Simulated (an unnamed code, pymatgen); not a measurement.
# Powder patterns of ScCd2P2 with pymatgen

Wanted: positions, intensities and indices of the lines of ScCd2P2. The structure is made up (other elements in a known structure type) and was relaxed with DFT (PBEsol) in that symmetry; it need not be stable.

Library: pymatgen 2026.9.24; kinematic powder X-ray diffraction, neutral independent atoms without anomalous dispersion, Lorentz-polarisation factor of an unpolarised beam without monochromator.

## Run 1: Co Kα (mean) X-rays, λ = 1.79026 Å

File sample.cif:

```cif
data_sample
_cell_length_a 3.72383
_cell_length_b 3.72383
_cell_length_c 14.59719
_cell_angle_alpha 90.0000
_cell_angle_beta 90.0000
_cell_angle_gamma 90.0000
_space_group_name_H-M_alt 'I4/mmm'
_space_group_IT_number 139
loop_
_space_group_symop_operation_xyz
  'x,y,z'
  '-x,-y,-z'
  '-y,x,z'
  'y,-x,-z'
  '-x,-y,z'
  'x,y,-z'
  'y,-x,z'
  '-y,x,-z'
  'x,-y,-z'
  '-x,y,z'
  '-y,-x,-z'
  'y,x,z'
  '-x,y,-z'
  'x,-y,z'
  'y,x,-z'
  '-y,-x,z'
  'x+1/2,y+1/2,z+1/2'
  '-x+1/2,-y+1/2,-z+1/2'
  '-y+1/2,x+1/2,z+1/2'
  'y+1/2,-x+1/2,-z+1/2'
  '-x+1/2,-y+1/2,z+1/2'
  'x+1/2,y+1/2,-z+1/2'
  'y+1/2,-x+1/2,z+1/2'
  '-y+1/2,x+1/2,-z+1/2'
  'x+1/2,-y+1/2,-z+1/2'
  '-x+1/2,y+1/2,z+1/2'
  '-y+1/2,-x+1/2,-z+1/2'
  'y+1/2,x+1/2,z+1/2'
  '-x+1/2,y+1/2,-z+1/2'
  'x+1/2,-y+1/2,z+1/2'
  'y+1/2,x+1/2,-z+1/2'
  '-y+1/2,-x+1/2,z+1/2'
loop_
_atom_site_label
_atom_site_type_symbol
_atom_site_fract_x
_atom_site_fract_y
_atom_site_fract_z
_atom_site_occupancy
  Cd1 Cd 0.500000 0.000000 0.250000 1
  Sc1 Sc 0.000000 0.000000 0.000000 1
  P1 P 0.500000 0.500000 0.07538 1
```

Contents of run.py:

```python
from pymatgen.analysis.diffraction.xrd import XRDCalculator
from pymatgen.core import Structure

s = Structure.from_file("sample.cif")
print(s.composition.formula, "|", len(s), "sites | density %.3f g/cm^3" % s.density)
calc = XRDCalculator(wavelength="CoKa")
pat = calc.get_pattern(s, two_theta_range=(10, 90))
print("2theta      d       I   hkl x multiplicity")
for tt, d, i, hkls in zip(pat.x, pat.d_hkls, pat.y, pat.hkls):
    if i >= 0.1:
        print("%7.3f %7.4f %7.2f  " % (tt, d, i) + " ".join("(" + " ".join(map(str, h["hkl"])) + ")x%d" % h["multiplicity"] for h in hkls))
```

```console
$ python run.py
```

```text
Sc2 Cd4 P4 | 10 sites | density 5.443 g/cm^3
2theta      d       I   hkl x multiplicity
 14.089  7.2986   75.29  (0 0 2)x2
 28.398  3.6493   49.06  (0 0 4)x2
 28.728  3.6083    0.39  (1 0 1)x8
 35.239  2.9572    2.23  (1 0 3)x8
 39.747  2.6331    9.50  (1 1 0)x4
 42.372  2.4769  100.00  (1 1 2)x8
 43.176  2.4329   14.61  (0 0 6)x2
 45.860  2.2975    6.34  (1 0 5)x8
 49.568  2.1353   27.70  (1 1 4)x8
 57.470  1.8619   23.34  (2 0 0)x4
 58.757  1.8246    5.02  (0 0 8)x2
 58.941  1.8195    4.05  (1 0 7)x8
 59.492  1.8041    8.75  (2 0 2)x8
 60.124  1.7869   17.20  (1 1 6)x8
 65.329  1.6585   18.40  (2 0 4)x8
 69.238  1.5756    0.55  (2 1 3)x16
 73.289  1.4998   11.25  (1 1 8)x8
 74.023  1.4870    0.93  (1 0 9)x8
 74.514  1.4786   11.64  (2 0 6)x8
 75.646  1.4597    1.62  (0 0 10)x2
 76.458  1.4465    2.65  (2 1 5)x16
 85.671  1.3166    7.66  (2 2 0)x4
 86.766  1.3032    6.75  (2 0 8)x8
 86.924  1.3013    2.78  (2 1 7)x16
 87.398  1.2957    3.10  (2 2 2)x8
 89.038  1.2767    9.62  (1 1 10)x8
```

Time and hardware: 1.4 s on 4 threads of Arm Neoverse V1, with other jobs on the host, peak memory 0.18 GiB.

26 lines are printed; the strongest is 112 at 42.37° (d = 2.477 Å).

## Run 2: Co Kα (mean) X-rays, λ = 1.79026 Å

Changes to sample.cif:

```diff
@@ -53 +53 @@
-  P1 P 0.500000 0.500000 0.07538 1
+  P1 P 0.500000 0.500000 0.07871 1
```

```console
$ python run.py
```

```text
Sc2 Cd4 P4 | 10 sites | density 5.443 g/cm^3
2theta      d       I   hkl x multiplicity
 14.089  7.2986   78.94  (0 0 2)x2
 28.398  3.6493   47.78  (0 0 4)x2
 28.728  3.6083    0.35  (1 0 1)x8
 35.239  2.9572    2.77  (1 0 3)x8
 39.747  2.6331    9.63  (1 1 0)x4
 42.372  2.4769  100.00  (1 1 2)x8
 43.176  2.4329   15.03  (0 0 6)x2
 45.860  2.2975    7.06  (1 0 5)x8
 49.568  2.1353   29.38  (1 1 4)x8
 57.470  1.8619   23.66  (2 0 0)x4
 58.757  1.8246    5.40  (0 0 8)x2
 58.941  1.8195    3.93  (1 0 7)x8
 59.492  1.8041    9.11  (2 0 2)x8
 60.124  1.7869   17.15  (1 1 6)x8
 65.329  1.6585   17.98  (2 0 4)x8
 69.238  1.5756    0.69  (2 1 3)x16
 73.289  1.4998   10.77  (1 1 8)x8
 74.023  1.4870    0.68  (1 0 9)x8
 74.514  1.4786   11.97  (2 0 6)x8
 75.646  1.4597    1.43  (0 0 10)x2
 76.458  1.4465    2.95  (2 1 5)x16
 85.671  1.3166    7.77  (2 2 0)x4
 86.766  1.3032    7.27  (2 0 8)x8
 86.924  1.3013    2.70  (2 1 7)x16
 87.398  1.2957    3.23  (2 2 2)x8
 89.038  1.2767   10.67  (1 1 10)x8
```

It took 1.4 s on 4 threads of Arm Neoverse V1 (shared host), peak memory 0.18 GiB.

26 lines are printed; the strongest is 112 at 42.37° (d = 2.477 Å), with the P site 3 moved along a free direction, symmetry kept, shift (Å) = 0.0486.

## Run 3: Co Kα (mean) X-rays, λ = 1.79026 Å

Changes to sample.cif:

```diff
@@ -53 +53 @@
-  P1 P 0.500000 0.500000 0.07871 1
+  P1 P 0.500000 0.500000 0.08203 1
```

```console
$ python run.py
```

```text
Sc2 Cd4 P4 | 10 sites | density 5.443 g/cm^3
2theta      d       I   hkl x multiplicity
 14.089  7.2986   82.82  (0 0 2)x2
 28.398  3.6493   46.60  (0 0 4)x2
 28.728  3.6083    0.31  (1 0 1)x8
 35.239  2.9572    3.39  (1 0 3)x8
 39.747  2.6331    9.77  (1 1 0)x4
 42.372  2.4769  100.00  (1 1 2)x8
 43.176  2.4329   15.34  (0 0 6)x2
 45.860  2.2975    7.74  (1 0 5)x8
 49.568  2.1353   31.09  (1 1 4)x8
 57.470  1.8619   23.99  (2 0 0)x4
 58.757  1.8246    5.84  (0 0 8)x2
 58.941  1.8195    3.73  (1 0 7)x8
 59.492  1.8041    9.50  (2 0 2)x8
 60.124  1.7869   17.26  (1 1 6)x8
 65.329  1.6585   17.58  (2 0 4)x8
 69.238  1.5756    0.84  (2 1 3)x16
 73.289  1.4998   10.19  (1 1 8)x8
 74.023  1.4870    0.45  (1 0 9)x8
 74.514  1.4786   12.22  (2 0 6)x8
 75.646  1.4597    1.26  (0 0 10)x2
 76.458  1.4465    3.24  (2 1 5)x16
 85.671  1.3166    7.88  (2 2 0)x4
 86.766  1.3032    7.88  (2 0 8)x8
 86.924  1.3013    2.56  (2 1 7)x16
 87.398  1.2957    3.37  (2 2 2)x8
 89.038  1.2767   11.74  (1 1 10)x8
```

Time and hardware: 1.4 s on 4 threads of Arm Neoverse V1 (shared host), peak memory 0.18 GiB.

26 lines are printed; the strongest is 112 at 42.37° (d = 2.477 Å), with the P site 3 moved along a free direction, symmetry kept, shift (Å) = 0.0971.

## Run 4: Co Kα (mean) X-rays, λ = 1.79026 Å

Changes to sample.cif:

```diff
@@ -53 +53 @@
-  P1 P 0.500000 0.500000 0.08203 1
+  P1 P 0.500000 0.500000 0.08868 1
```

```console
$ python run.py
```

```text
Sc2 Cd4 P4 | 10 sites | density 5.443 g/cm^3
2theta      d       I   hkl x multiplicity
 14.089  7.2986   91.38  (0 0 2)x2
 28.398  3.6493   44.51  (0 0 4)x2
 28.728  3.6083    0.24  (1 0 1)x8
 35.239  2.9572    4.86  (1 0 3)x8
 39.747  2.6331   10.06  (1 1 0)x4
 42.372  2.4769  100.00  (1 1 2)x8
 43.176  2.4329   15.66  (0 0 6)x2
 45.860  2.2975    8.93  (1 0 5)x8
 49.568  2.1353   34.58  (1 1 4)x8
 57.470  1.8619   24.71  (2 0 0)x4
 58.757  1.8246    6.96  (0 0 8)x2
 58.941  1.8195    3.09  (1 0 7)x8
 59.492  1.8041   10.33  (2 0 2)x8
 60.124  1.7869   17.97  (1 1 6)x8
 65.329  1.6585   16.90  (2 0 4)x8
 69.238  1.5756    1.21  (2 1 3)x16
 73.289  1.4998    8.84  (1 1 8)x8
 74.023  1.4870    0.13  (1 0 9)x8
 74.514  1.4786   12.47  (2 0 6)x8
 75.646  1.4597    1.00  (0 0 10)x2
 76.458  1.4465    3.74  (2 1 5)x16
 85.671  1.3166    8.11  (2 2 0)x4
 86.766  1.3032    9.42  (2 0 8)x8
 86.924  1.3013    2.11  (2 1 7)x16
 87.398  1.2957    3.67  (2 2 2)x8
 89.038  1.2767   13.78  (1 1 10)x8
```

Run time: 1.4 s on 4 threads of Arm Neoverse V1, with other jobs on the host, peak memory 0.18 GiB.

26 lines are printed; the strongest is 112 at 42.37° (d = 2.477 Å), with the P site 3 moved along a free direction, symmetry kept, shift (Å) = 0.1942.

**Reading.** The cell of run 1 is tetragonal, I4/mmm. All indices obey h+k+l=2n, so the lattice is body-centred (I). The space group sets no further condition on zones or rows. Absences alone leave I4, I-4, I4/m, I422, I4mm, I-4m2, I-42m and I4/mmm; intensities must choose among them.

[Logs are printed without paths, hosts, clocks, repeated set-up lines and the standing remarks that a program may print on its own settings, such as how far it seeks lower states.]

[A formula made up here can match a known compound.]
